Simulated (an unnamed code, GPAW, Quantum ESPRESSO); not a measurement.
**AlNi3: valence-band photoemission**

Wanted: projected DOS of AlNi3, weighted into photoemission and X-ray emission spectra, at several levels of theory.

Method: DFT, PBE, plane-wave PAW, default files, scalar-relativistic, in the first sound run; inputs show where later runs differ, in the unnamed code, Quantum ESPRESSO 7.5 and GPAW 26.7.0.

## (1) Starting point

It takes space group Pm-3m (No. 221, cubic). The conventional cell has a = 3.523 Å, b = 3.523 Å, c = 3.523 Å, α = 90.00°, β = 90.00°, γ = 90.00°. Nearest to Ni lie 8 Ni at 2.49 Å and 4 Al at 2.49 Å. Al has 12 Ni at 2.49 Å nearest. Farther neighbours are not listed.

## (2) The base run

The base run gives the projected DOS, from which the spectra are built. The DOS is taken on a denser mesh than the density.

input.yaml reads:

```yaml
crystal:
  lattice:
    - [3.5230547267, 0.0, 0.0]
    - [0.0, 3.5230547267, 0.0]
    - [0.0, 0.0, 3.5230547267]
  atoms:
    - { symbol: Ni, position: [0.5, 0.5, 0.0], spin: 1.0 }
    - { symbol: Ni, position: [0.5, 0.0, 0.5], spin: 1.0 }
    - { symbol: Ni, position: [0.0, 0.5, 0.5], spin: 1.0 }
    - { symbol: Al, position: [0.0, 0.0, 0.0] }
magnetization:
  spin_polarized: true
kpoints:
  mp_grid: { grid: [10, 10, 10] }
  band_path:
    path:
      - [[0.0, 0.0, 0.0], [0.0, 0.5, 0.0], [0.5, 0.5, 0.0], [0.0, 0.0, 0.0], [0.5, 0.5, 0.5], [0.0, 0.5, 0.0]]
      - [[0.5, 0.5, 0.5], [0.5, 0.5, 0.0]]
    npoints: 15
scf:
  occupations: { method: fermi_dirac, width: 0.05 }
  n_extra_bands: 12
hamiltonian:
  xc: pbe
  pseudopotentials: { kind: paw }
output:
  forces: true
  stress: true
  dos:
    projected: true
    de: 0.05
    e_range: [-30, 12]
    nscf_kmesh: { grid: [18, 18, 18] }
  fatbands: true
  write_density: true
  write_potential: true
  elf: true
  volumetric_format: npy
```

The run is started by

```console
> dft run input.yaml --threads 2 --pin off --max-ram 6144MiB --backend cpu --events-out ev --progress --plain --runs-dir out
```

Numbers of over 12 decimals in the logs are rounded to 6 here.

What it wrote:

```text
scf.n_extra_bands = 12 over 29 filled bands (N_el = 57.0): the run solves 41 bands
Engine: dft, aarch64-unknown-linux-gnu
Pseudopotentials: kind: paw
Pseudopotential: Ni, paw, valence charge 18, recommended cutoff 420 eV (normal), Ni.paw
Pseudopotential: Al, paw, valence charge 3, recommended cutoff 420 eV (normal), Al.paw
Functional definition: PBE
  parameter kappa = 0.804
  parameter beta = 0.066725
  exchange = pbe_x(kappa = kappa, mu = beta*pi^2/3)
  correlation = pbe_c(beta = beta)
Crystal: 4 atoms, lattice volume = 43.728 Å³
Basis set: ecut = 420 eV, 847 PW (Γ), exchange–correlation on 48×48×48 points (8 copies of the dense FFT grid, shifted against one another)
Bands: 41, of which v1, the nominal top of the filled ones, is band 29 counted from 1 (28 counted from 0)
Symmetry: 48 space group operations
Space group: Pm-3m (ITA 221), of the structure as read, at distance tolerance 3.5e-5 Å
Magnetic group: BNS 221.92 (UNI 1594), of the structure as read, at distance tolerance 3.5e-5 Å
k-points: 56 of 1000
Non-local potential: Ni, projectors of the file, l = 0: 3, l = 1: 2, l = 2: 3, l = 3: 1
Non-local potential: Al, projectors of the file, l = 0: 2, l = 1: 2, l = 2: 1
PAW form: soft (Blöchl's): semilocal exchange-correlation on the pseudo side does not see the compensation charge
PAW one-centre angular grid: Ni, 590 points (default); XC on 64 Gauss nodes
PAW one-centre angular grid: Al, 110 points (default); XC on 64 Gauss nodes
Initial density: superposition of atomic densities (chi_scale 0.1, normalization cell)
Starting moments: Σ|m| = 3 μB on 3 of 4 sites
Initial wavefunctions: pseudopotential atomic-orbital guess
Functional: x = pbe(κ = 0.804, μ = 0.219515), c = pbe(β = 0.066725)
SCF iter   1: F=—  HF=-18055.961717 eV  |F-HF|=—  |Δ(HF+E_count)|=         —  Δρ=1.18e-1 (↑1.18e-1 ↓4.09e-2)  dr2=2.79e0  dr2_m=2.00e0  M=0.998 μB ∫|m|=1.240 μB  β_m=0.30  ethr=3.10e-3  ⟨swp⟩=5.8  Hψ=18086  notcnv=0  defer=53
Mixer restart at iter 1: flushing history
preconditioner: auto → Kerker (q_TF=auto, 2.852 Å⁻¹)  [metal: Δε(μ)=0.009 eV  Ē_g=11.329 eV  σ=0.050 eV  W_gap=0.04  n_scr=18 (ndim 8)  ℏωp=32.3 eV  f_vac=0.000  D(μ)=3.00/eV (n_scr^D=26)]
spin=Collinear: Kerker preconditioning applied to the charge; magnetization (m = ρ↑ − ρ↓) channel mixes plain (no charge-response kernel on spin).
SCF iter   2: F=—  HF=-18055.097179 eV  |F-HF|=—  |Δ(HF+E_count)|=   8.65e-1  Δρ=6.71e-2 (↑3.75e-2 ↓6.71e-2)  dr2=4.36e-1  dr2_m=1.00e0  M=1.010 μB ∫|m|=1.205 μB  β_m=0.37  ethr=3.10e-3  ⟨swp⟩=2.0  Hψ=7529  notcnv=0  defer=543
SCF iter   3: F=—  HF=-18056.589381 eV  |F-HF|=—  |Δ(HF+E_count)|=    1.49e0  Δρ=5.05e-2 (↑2.38e-2 ↓5.05e-2)  dr2=4.17e-1  dr2_m=5.10e-1  M=0.931 μB ∫|m|=1.129 μB  β_m=0.43  ethr=7.65e-4  ⟨swp⟩=2.1  Hψ=7082  notcnv=0  defer=540
SCF iter   4: F=—  HF=-18058.109345 eV  |F-HF|=—  |Δ(HF+E_count)|=    1.52e0  Δρ=3.43e-2 (↑6.91e-3 ↓3.43e-2)  dr2=4.82e-1  dr2_m=1.32e-1  M=0.755 μB ∫|m|=0.955 μB  β_m=0.73  ethr=7.32e-4  ⟨swp⟩=2.9  Hψ=7422  notcnv=0  defer=567
SCF iter   5: F=—  HF=-18058.287418 eV  |F-HF|=—  |Δ(HF+E_count)|=   1.78e-1  Δρ=1.97e-2 (↑6.83e-3 ↓1.97e-2)  dr2=1.39e-1  dr2_m=2.05e-2  M=0.650 μB ∫|m|=0.819 μB  β_m=0.87  ethr=7.32e-4  ⟨swp⟩=3.0  Hψ=8340  notcnv=0  defer=576
SCF iter   6: F=—  HF=-18058.364367 eV  |F-HF|=—  |Δ(HF+E_count)|=   7.69e-2  Δρ=2.17e-3 (↑1.78e-3 ↓2.17e-3)  dr2=5.10e-3  dr2_m=4.63e-5  M=0.687 μB ∫|m|=0.864 μB  β_m=0.93  ethr=2.44e-4  ⟨swp⟩=2.3  Hψ=7466  notcnv=0  defer=607
SCF iter   7: F=—  HF=-18058.368014 eV  |F-HF|=—  |Δ(HF+E_count)|=   3.65e-3  Δρ=2.09e-3 (↑1.57e-3 ↓2.09e-3)  dr2=3.21e-3  dr2_m=3.17e-5  M=0.696 μB ∫|m|=0.877 μB  β_m=0.89  ethr=8.94e-6  ⟨swp⟩=2.3  Hψ=6490  notcnv=0  defer=607
SCF iter   8: F=—  HF=-18058.368037 eV  |F-HF|=—  |Δ(HF+E_count)|=   2.33e-5  Δρ=6.22e-4 (↑3.68e-4 ↓6.22e-4)  dr2=2.77e-4  dr2_m=7.15e-6  M=0.698 μB ∫|m|=0.880 μB  β_m=0.95  ethr=5.63e-6  ⟨swp⟩=2.3  Hψ=6144  notcnv=0  defer=607
SCF iter   9: F=—  HF=-18058.368038 eV  |F-HF|=—  |Δ(HF+E_count)|=   7.80e-7  Δρ=2.68e-5 (↑2.42e-5 ↓2.68e-5)  dr2=3.25e-7  dr2_m=1.16e-7  M=0.698 μB ∫|m|=0.880 μB  β_m=0.97  ethr=4.86e-7  ⟨swp⟩=2.0  Hψ=5847  notcnv=0  defer=607
SCF iter  10: F=—  HF=-18058.368055 eV  |F-HF|=—  |Δ(HF+E_count)|=   1.71e-5  Δρ=2.84e-5 (↑1.54e-5 ↓2.84e-5)  dr2=5.55e-7  dr2_m=1.85e-8  M=0.698 μB ∫|m|=0.880 μB  β_m=0.97  ethr=5.70e-10  ⟨swp⟩=2.0  Hψ=7825  notcnv=0  defer=607
SCF iter  11: F=—  HF=-18058.368055 eV  |F-HF|=—  |Δ(HF+E_count)|=   1.51e-8  Δρ=1.23e-5 (↑6.25e-6 ↓1.23e-5)  dr2=9.79e-8  dr2_m=4.05e-9  M=0.698 μB ∫|m|=0.880 μB  β_m=0.99  ethr=5.70e-10  ⟨swp⟩=1.3  Hψ=4710  notcnv=0  defer=607
SCF iter  12: F=-18058.368055 eV  HF=-18058.368055 eV  |F-HF|=1.04e-8  |Δ(HF+E_count)|=   7.25e-9  Δρ=3.68e-6 (↑2.66e-6 ↓3.68e-6)  dr2=1.18e-8  dr2_m=1.13e-10  M=0.698 μB ∫|m|=0.880 μB  ethr=1.72e-10  ⟨swp⟩=11.3  Hψ=31402  notcnv=0
SCF 1 converged in 12 iterations: F = -18058.368055 eV  dr2 = 1.18e-8
  greatest PAW one-centre occupation: 1.001 electrons in one spin orbital (limit 2), on the Ni atom at site 2 (counted from 0), in its partial waves of l = 1
NSCF: frozen V_eff on 92 k-points
NSCF: frozen V_eff on 220 k-points
SCF converged after 12 iterations
Magnetization: 0.6983 μB (28.8491 up, 28.1509 down)
Absolute magnetization: 0.8810 μB (∫|ρ↑−ρ↓|, with the PAW one-centre terms)
Spin contamination: 0.0114 ħ² per cell (⟨S²⟩ above its minimum at these occupations)
Per-site moments (μB) at R_I (Å): [(0.259561, 1.027610), (0.259561, 1.027610), (0.259561, 1.027610), (-0.016252, 1.027610)]
Free energy (F): -18058.368055 eV
Harris-Foulkes:  -18058.368055 eV  (|F-HF|=1.04e-8)
Internal energy: -18058.340696 eV  (E = F + TS)
E sigma→0 (E₀):  -18058.354375 eV
Entropy (-TS):   -0.027359 eV (-6.840 meV/atom)
Fermi energy:    16.475249 eV
--- Per-component energies (eV) ---
  E_band       = -901.220297
  E_kinetic    = 879.168670
  E_local      = -11867.507751  (includes V_loc(G=0)·N_el)
  E_nonlocal   = 1916.788102
  E_hartree    = 5057.421236
  E_xc         = -297.756645
  E_vxc        = -361.824402  (∫ρ·V_xc dr)
  E_paw        = -5358.276474  (= ΣΔE_a)
  E_vpaw       = -1582.704630  (= ΣTr[D̂ρ^β])
  E_aug_tail   = 0.001709  (compensation charges beyond the density's cutoff)
  E_ewald      = -8388.179542
  E_smearing   = -0.027359  (= −TS)
  E_closure    = 0.000000  (closes the sum)
  Σ components = -18058.368055   (vs F -18058.368055, Δ=0.00e0)
--- Forces (eV/Å), atoms counted from 1 ---
  atom   1  Ni     0.00000000     0.00000000     0.00000000
  atom   2  Ni    -0.00000000    -0.00000000     0.00000000
  atom   3  Ni     0.00000000     0.00000000    -0.00000000
  atom   4  Al    -0.00000000     0.00000000     0.00000000
  max |Σ_I F_I| component: 8.11e-29 eV/Å
--- Stress (GPa, compression-positive) ---
        7.320465       0.000000       0.000000
       -0.000000       7.320465       0.000000
        0.000000       0.000000       7.320465
  P = ⅓ Tr σ = 7.3205 GPa (73.205 kbar)
--- Band table (eV; the first three rows and the last of 112) ---
  k-point 0 ↑: bands = [... 25 lower, 16.4068, 16.4068, 16.4068, 17.2998, 17.2998, 17.2998, 23.1581, 23.1581, ... 8 higher]
  k-point 1 ↑: bands = [... 25 lower, 16.1160, 16.1706, 16.4069, 16.8147, 17.7517, 17.7517, 23.1458, 23.5122, ... 8 higher]
  k-point 2 ↑: bands = [... 25 lower, 15.8936, 16.0231, 16.0420, 16.4072, 18.6048, 18.6048, 23.1097, 23.7696, ... 8 higher]
  k-point 55 ↓: bands = [... 25 lower, 15.5535, 15.5535, 16.1530, 16.5982, 16.5982, 16.5982, 20.1538, 20.8080, ... 8 higher]
```

Elapsed: 22 s, on 2 threads of Arm Neoverse V2, shared host; peak memory 0.55 GiB.

In the SCF lines HF is the Harris–Foulkes energy and dr2 the Hartree energy of the density residual, in eV; the loop may stop once dr2 is under the threshold and the program's other checks hold. Hψ counts applications of the Hamiltonian.

This step gave:

- free energy: -18058.3681 eV
- energy at zero smearing: -18058.3544 eV
- smearing term TS: 0.02736 eV
- Fermi energy: 16.48 eV
- magnetization: 0.6983 μB
- absolute magnetization: 0.8810 μB
- site moments: 0.2596, 0.2596, 0.2596, -0.01625 μB
- symmetry operations: 48
- pressure: 7.320 GPa
- zero of energy: Fermi level
- share of occupied states in no projected shell: 0.0173 of the occupied states in the window
- DOS at the Fermi level: 3.237 states/eV/cell

The electronic bands at the labelled points (eV, zero at the Fermi level; # counts the bands kept):

```tsv
point	up #14	up #17	up #18	up #19	down #13	down #14	down #15	down #17
Γ	-0.07	0.82	0.82	0.82	0.02	0.37	0.37	0.79
0.47 of the way	-0.62	-0.07	2.46	2.46	-0.51	-0.51	-0.42	0.37
X	-1.22	-0.07	5.63	5.63	-0.96	-0.96	-0.85	0.37
0.47 of the way	-1.09	-0.50	2.53	2.69	-0.88	-0.88	-0.54	-0.08
M	-1.25	-0.60	0.88	0.88	-1.18	-1.15	-0.81	-0.47
0.47 of the way	-0.82	-0.09	0.98	4.10	-0.89	-0.63	-0.57	0.03
Γ	-0.07	0.82	0.82	0.82	0.02	0.37	0.37	0.79
0.47 of the way	-0.92	0.57	1.35	1.35	-0.87	-0.73	-0.73	0.63
R	-1.10	-0.25	-0.25	-0.25	-1.21	-0.92	-0.92	0.12
0.47 of the way	-1.04	-0.34	1.47	1.81	-0.88	-0.79	-0.70	0.04
X	-1.22	-0.07	5.63	5.63	-0.96	-0.96	-0.85	0.37
jump to R	-1.10	-0.25	-0.25	-0.25	-1.21	-0.92	-0.92	0.12
0.47 of the way	-1.05	-0.50	0.41	0.41	-0.95	-0.87	-0.76	-0.12
M	-1.25	-0.60	0.88	0.88	-1.18	-1.15	-0.81	-0.47
```

Of the projections kept (Ni s, Ni d, Al s, Al p, not projected), the largest for each band there; the rest of the weight can lie on other orbitals:

```tsv
point	up #14	up #17	up #18	up #19	down #13	down #14	down #15	down #17
Γ	Ni d 1.00	Al p 0.89	Al p 0.89	Al p 0.89	Ni d 1.00	Ni d 1.00	Ni d 1.00	Al p 0.89
X	Ni d 0.95	Ni d 1.00	not projected 0.96	not projected 0.96	Ni d 0.99	Ni d 0.99	Ni d 0.98	Ni d 1.00
M	Ni d 0.73	Ni d 0.71	Ni d 0.73	Ni d 0.73	Ni d 1.00	Ni d 0.75	Ni d 1.00	Ni d 0.72
Γ	Ni d 1.00	Al p 0.89	Al p 0.89	Al p 0.89	Ni d 1.00	Ni d 1.00	Ni d 1.00	Al p 0.89
R	Ni d 1.00	Ni d 1.00	Ni d 1.00	Ni d 1.00	Ni d 0.98	Ni d 0.99	Ni d 0.99	Ni d 1.00
X	Ni d 0.95	Ni d 1.00	not projected 0.96	not projected 0.96	Ni d 0.99	Ni d 0.99	Ni d 0.98	Ni d 1.00
```

The DOS has structure finer than the step of the table below, so its rows give means over 1 eV, whole bins alone (the curve runs from -11.7 to 12.0 eV). Peaks (eV: height): total -3.2: 9.16, -2.7: 8.08, -2.2: 8.98, -1.0: 13.3; Ni 3d -3.2: 7.68, -2.7: 7.12, -2.2: 8.36, -1.2: 12.8; Al 3p -4.8: 0.488, -3.0: 0.787, -2.6: 0.612, 1.4: 0.637; Ni 4s -3.3: 0.784, 4.8: 0.539, 6.9: 0.408, 7.7: 0.457; Al 3s -5.8: 0.352, -4.4: 0.217, -0.4: 0.271, 4.4: 0.199.

* holds the states left over by the projection beside any projected weight of its own. DOS against E, zero at the Fermi level; means over each step; values in states/eV/cell:

```tsv
E (eV)	total	Ni 3d	Al 3p	Ni 4s	Al 3s	Ni 4p*
-11	0	0	0	0	0	0
-10	0.120	0.00100	0.00863	0.0793	0.0308	3.5e-4
-9	0.340	0.00539	0.0532	0.186	0.0928	0.00230
-8	0.542	0.0215	0.104	0.235	0.176	0.00618
-7	0.632	0.0637	0.140	0.193	0.227	0.00957
-6	0.864	0.199	0.232	0.205	0.216	0.0118
-5	1.40	0.511	0.418	0.326	0.129	0.0199
-4	2.57	1.76	0.361	0.310	0.0983	0.0367
-3	7.24	6.22	0.572	0.290	0.0183	0.142
-2	6.56	6.03	0.241	0.0977	0.0127	0.175
-1	10.1	9.56	0.123	0.192	0.0501	0.136
0	3.76	3.24	0.125	0.115	0.158	0.124
1	1.37	0.772	0.406	0.101	0.0305	0.0590
2	1.27	0.482	0.481	0.137	0.0531	0.114
3	0.800	0.197	0.347	0.0913	0.0322	0.133
4	0.795	0.161	0.217	0.174	0.121	0.122
5	1.37	0.212	0.295	0.466	0.141	0.257
6	1.11	0.116	0.245	0.284	0.0521	0.410
7	1.23	0.0954	0.175	0.301	0.0531	0.605
8	1.52	0.0808	0.176	0.349	0.135	0.779
9	1.33	0.0559	0.201	0.264	0.0677	0.736
10	1.53	0.0519	0.255	0.296	0.0330	0.892
11	1.44	0.0336	0.165	0.231	0.0163	0.991
```

Sums over each group's atoms; a table of it gives point samples, which can step over narrow peaks. Table of DOS of the group by E, zero at the Fermi level; values in states/eV:

```tsv
E (eV)	Ni1: Ni 3d	Al4: Al 3p	Ni1: Ni 4s	Al4: Al 3s
-10	1.0e-3	0.00604	0.0907	0.0334
-8	0.0196	0.104	0.231	0.167
-6	0.280	0.238	0.203	0.295
-4	1.72	0.402	0.287	0.0840
-2	6.61	0.198	0.0898	0.00884
0	2.83	0.106	0.110	0.156
2	0.454	0.478	0.136	0.0541
4	0.149	0.210	0.110	0.131
6	0.112	0.240	0.279	0.0496
8	0.0789	0.172	0.346	0.136
10	0.0519	0.259	0.299	0.0335
```

This run's widths, added to any smearing of the DOS itself: Gaussian 0.6 eV, Lorentzian 0.1 eV plus 0.08 an eV of depth. Intensity against binding energy, zero at the Fermi level; values in % of the maximum within 13 eV:

```tsv
binding energy (eV)	21.2 eV	150 eV	1486.7 eV	9251.7 eV
-1.0	1.76	1.75	1.79	2.31
-0.5	4.48	4.44	4.54	5.77
0.0	27.1	26.8	27.4	34.7
0.5	73.2	72.8	73.6	82.6
1.0	99.6	99.6	99.6	99.0
1.5	73.9	73.8	73.7	70.6
2.0	65.3	65.1	65.1	63.2
2.5	63.4	63.0	63.2	66.3
3.0	58.8	58.3	59.1	74.0
3.5	40.7	40.2	41.8	71.4
4.0	22.2	21.6	23.5	55.7
4.5	14.0	13.2	15.4	52.2
5.0	8.27	7.55	9.73	46.0
5.5	5.11	4.46	6.42	38.1
6.0	4.02	3.32	5.34	35.6
6.5	3.02	2.33	4.33	33.7
7.0	2.26	1.62	3.58	32.7
7.5	1.78	1.19	3.16	33.1
8.0	1.39	0.895	2.69	30.9
8.5	1.06	0.675	2.20	26.9
9.0	0.815	0.520	1.77	22.6
9.5	0.613	0.404	1.35	17.4
10.0	0.438	0.310	0.914	11.2
10.5	0.308	0.240	0.551	5.82
11.0	0.235	0.196	0.362	3.12
11.5	-	0.168	0.273	2.00
```

Maxima picked by a test of local sharpness, so broad peaks and shoulders can be missing; peaks within 0.45 eV of a curve's cut are left out. Valence peaks, by row:

```tsv
photon energy (eV)	binding energy (eV)	height (% of the maximum within 13 eV)	main shell	its share (%)
21.2	2.1	65.52	Ni 3d	98.74
21.2	1	100	Ni 3d	99.3
150	2.1	65.23	Ni 3d	99.7
150	1	100	Ni 3d	99.83
1487	2.1	65.27	Ni 3d	98.17
1487	1	100	Ni 3d	98.35
9252	7.45	33.13	Ni 4s	69.7
9252	3.25	77.07	Ni 3d	48.75
9252	0.9	100	Ni 3d	72.24
```

Shapes are the site's partial DOS without matrix elements, which overweights lines from ligand s bands. Intensity against emission energy less the core level's binding energy, zero at the Fermi level; read off at these points; values in % of the unpolarised maximum:

```tsv
emission energy less the core level's binding energy (eV)	Ni L-alpha	Al K-beta	Al L2,3
-11.500	0.456	2.05	3.20
-11.250	0.484	2.34	3.94
-11.000	0.516	2.71	5.05
-10.750	0.552	3.20	6.79
-10.500	0.593	3.87	9.46
-10.250	0.638	4.77	13.3
-10.000	0.691	5.95	18.2
-9.750	0.751	7.42	23.8
-9.500	0.820	9.18	29.7
-9.250	0.900	11.2	35.9
-9.000	0.993	13.3	42.3
-8.750	1.10	15.6	49.1
-8.500	1.23	18.0	56.7
-8.250	1.39	20.4	65.1
-8.000	1.57	22.9	74.1
-7.750	1.79	25.3	82.7
-7.500	2.06	27.8	89.5
-7.250	2.38	30.5	94.1
-7.000	2.78	33.8	96.8
-6.750	3.26	37.7	98.7
-6.500	3.85	42.1	99.9
-6.425	4.04	43.5	100.0
-6.250	4.54	46.9	98.7
-6.000	5.35	52.2	92.4
-5.750	6.34	58.2	81.0
-5.500	7.65	65.1	69.7
-5.250	9.47	72.3	64.1
-5.000	11.9	78.7	64.8
-4.750	15.1	83.1	67.2
-4.500	19.1	85.1	65.9
-4.250	24.2	85.1	58.3
-4.000	30.6	84.7	46.3
-3.750	38.9	86.3	33.8
-3.500	48.6	91.1	23.8
-3.250	57.9	97.2	17.5
-3.000	65.4	99.9	14.0
-2.750	70.6	96.3	11.7
-2.500	74.1	86.6	10.00
-2.250	76.8	73.5	8.83
-2.000	79.5	60.3	8.62
-1.750	83.6	49.5	9.34
-1.500	90.2	41.5	10.8
-1.250	97.3	36.2	14.7
-1.000	99.7	32.9	25.6
-0.750	93.3	30.4	44.9
-0.500	78.7	27.1	62.5
-0.325	65.6	23.9	65.4
-0.250	59.7	22.3	62.8
0.000	40.8	16.6	44.3
0.250	25.6	11.3	21.6
0.500	15.7	7.45	7.59
0.750	10.0	5.18	2.40
1.000	7.02	3.94	1.13
1.250	5.30	3.21	0.860
```

Sums over each group's atoms; left-over states aren't shared out by site. Site centres, by row:

```tsv
group	element	shell	occupied states	centre of occupied part (eV)	centre up to the window's top (eV)
Ni1	Ni	4s	2.2	-5.044	1.719
Ni1	Ni	3d	26.72	-1.957	-1.491
Al4	Al	3s	1.148	-5.757	-1.135
Al4	Al	3p	2.307	-4.181	1.182
```

Window up to 12.0 eV. Shell moments, by row:

```tsv
element	shell	occupied states an atom	centre of occupied part (eV)	rms width of occupied part (eV)	centre up to the window's top (eV)	rms width up to the window's top (eV)
Ni	4s	0.7332	-5.044	2.628	1.719	6.553
Ni	4p*	0.2084	-2.224	1.611	7.426	4.085
Ni	3d	8.907	-1.957	1.236	-1.491	1.994
Al	3s	1.148	-5.757	2.574	-1.135	6.154
Al	3p	2.307	-4.181	1.992	1.182	5.437
```

Spin density in the ac plane at fractional y = 0.000, with atoms of Ni and Al within 0.2 Å of it.

Ten even steps from '0' (-0.03 × 1e-1 e/Å³) to '9' (9.50 × 1e-1 e/Å³), each cell a mean:
```
00000000000000
00000000000000
00000000000000
00000000000000
00000000000000
00000024100000
00000159400000
00000035200000
00000001000000
00000000000000
00000000000000
00000000000000
00000000000000
00000000000000
```
Columns run along a (3.5 Å), rows up along c (3.5 Å). Atoms in or near the plane, at fractional coordinates: Ni at (0.50, 0.50), Al at (0.00, 0.00).

Electrostatic potential energy in the ac plane at fractional y = 0.000, with atoms of Ni and Al within 0.2 Å of it. With pseudopotentials it is smooth inside the atoms' cores, unlike the true potential.

Values in eV, 14 rows by 14 columns, each cell a mean:
```
 11   7   1   2  11  16  18  18  18  16   9   1   2   8
  3   1   0   6  13  16  17  17  17  16  12   4   0   2
  0   1   5  11  14  15  14  13  14  15  13   9   4   1
  8  10  12  14  12   6  -2  -5   0   8  13  13  12   9
 16  16  16  14   4 -13 -28 -34 -26 -10   8  15  16  16
 18  18  17  12  -6 -30 -44 -47 -42 -26   0  14  17  18
 19  18  17  10 -12 -38 -47 -47 -47 -34  -5  13  17  18
 18  18  17  12  -8 -33 -45 -47 -44 -28  -2  14  17  18
 16  16  16  13   2 -17 -33 -38 -30 -13   6  15  16  16
 11  12  13  14  11   2  -8 -12  -6   4  12  14  13  11
  1   3   7  12  14  13  12  10  12  14  14  11   6   2
  2   0   0   7  13  16  17  17  17  16  12   5   0   1
 10   6   0   3  12  16  18  18  18  16  10   1   1   7
 13  10   2   1  11  16  18  19  18  16   8   0   3  11
```
Columns run along a (3.5 Å; values clipped at the 3rd and 97th percentile), rows up along c (3.5 Å). Atoms in or near the plane, at fractional coordinates: Ni at (0.50, 0.50), Al at (0.00, 0.00).

ELF in the ac plane at fractional y = 0.000, with atoms of Ni and Al within 0.2 Å of it. It is the smooth field of the valence electrons, not physical close to the nuclei.

Ten even steps from '0' (0.04) to '9' (0.69), each cell a mean:
```
00046544456300
00356433356520
23565322235653
56653222223566
55432344432355
44323467642234
43323589742234
44323478642234
55432345432345
56643233323566
34664322235654
01366433346530
00146543456300
10035544455200
```
Columns run along a (3.5 Å), rows up along c (3.5 Å). Atoms in or near the plane, at fractional coordinates: Ni at (0.50, 0.50), Al at (0.00, 0.00).

The spectra weight each projected shell by its atomic cross section (Dirac–Hartree–Slater) and angular factor, for linear light with the analyser at 54.7° from the polarisation. Broadening, on top of any smearing of the DOS itself: a Gaussian of 0.6 eV and a Lorentzian of 0.1 eV plus 0.08 times the binding energy (full widths), Fermi edge at 77 K. Curves are cut 10 eV under the photon energy, above any shell that the free atom's threshold puts out of reach, or at the lower edge of the window: 11.2 eV at 21.2 eV, 11.8 eV at 150 eV, 11.8 eV at 1486.7 eV and 11.8 eV at 9251.7 eV. A star in tables and legends marks shells that hold the states left over by the projection (1.7 % of the filled ones), a stand-in for orbitals that the files don't project on. Dipole terms alone, which is rough above 3 keV; no background, satellites or final-state effects.

Share of each shell in the spectrum's area (%), by photon energy:

```tsv
shell	21.2 eV	150 eV	1486.7 eV	9251.7 eV
Ni 4s	0.5	0.3	4.1	47.9
Ni 3d	96.9	99.1	93.1	40.0
Al 3s	1.1	0.3	2.0	10.7
```

Cross sections used, in Mb an electron:

```tsv
shell	21.2 eV	150 eV	1486.7 eV	9251.7 eV
Ni 4s	0.034	0.015	3.6e-4	6.7e-6
Ni 3d	0.56	0.45	6.8e-4	4.6e-7
Al 3s	0.15	0.028	3.5e-4	2.9e-6
```

At this lattice the functional leaves a pressure of 7.3 GPa, which widens the bands against the functional's own equilibrium. At the Fermi level the DOS is 3.24 states/eV a cell, and on the broadened curves Ni 3d holds 85 % of the total there.

(Part 1 of 8 ends here.)

[Logs are printed without paths, hosts, clocks, repeated set-up lines and the standing remarks that a program may print on its own settings, such as how far it seeks lower states.]

[Hosts, paths, dates, database ids (printed as entryN), source tags and the programs' standing remarks are cut or masked in the printed files.]

[Maps of the electrostatic potential energy from the unnamed code leave out the sawtooth potential of an applied field or a dipole correction, so their vacuum need not be flat; work functions include it.]

[Peak lists hold at most the 14 tallest peaks of each spectrum; further lines can be left out.]
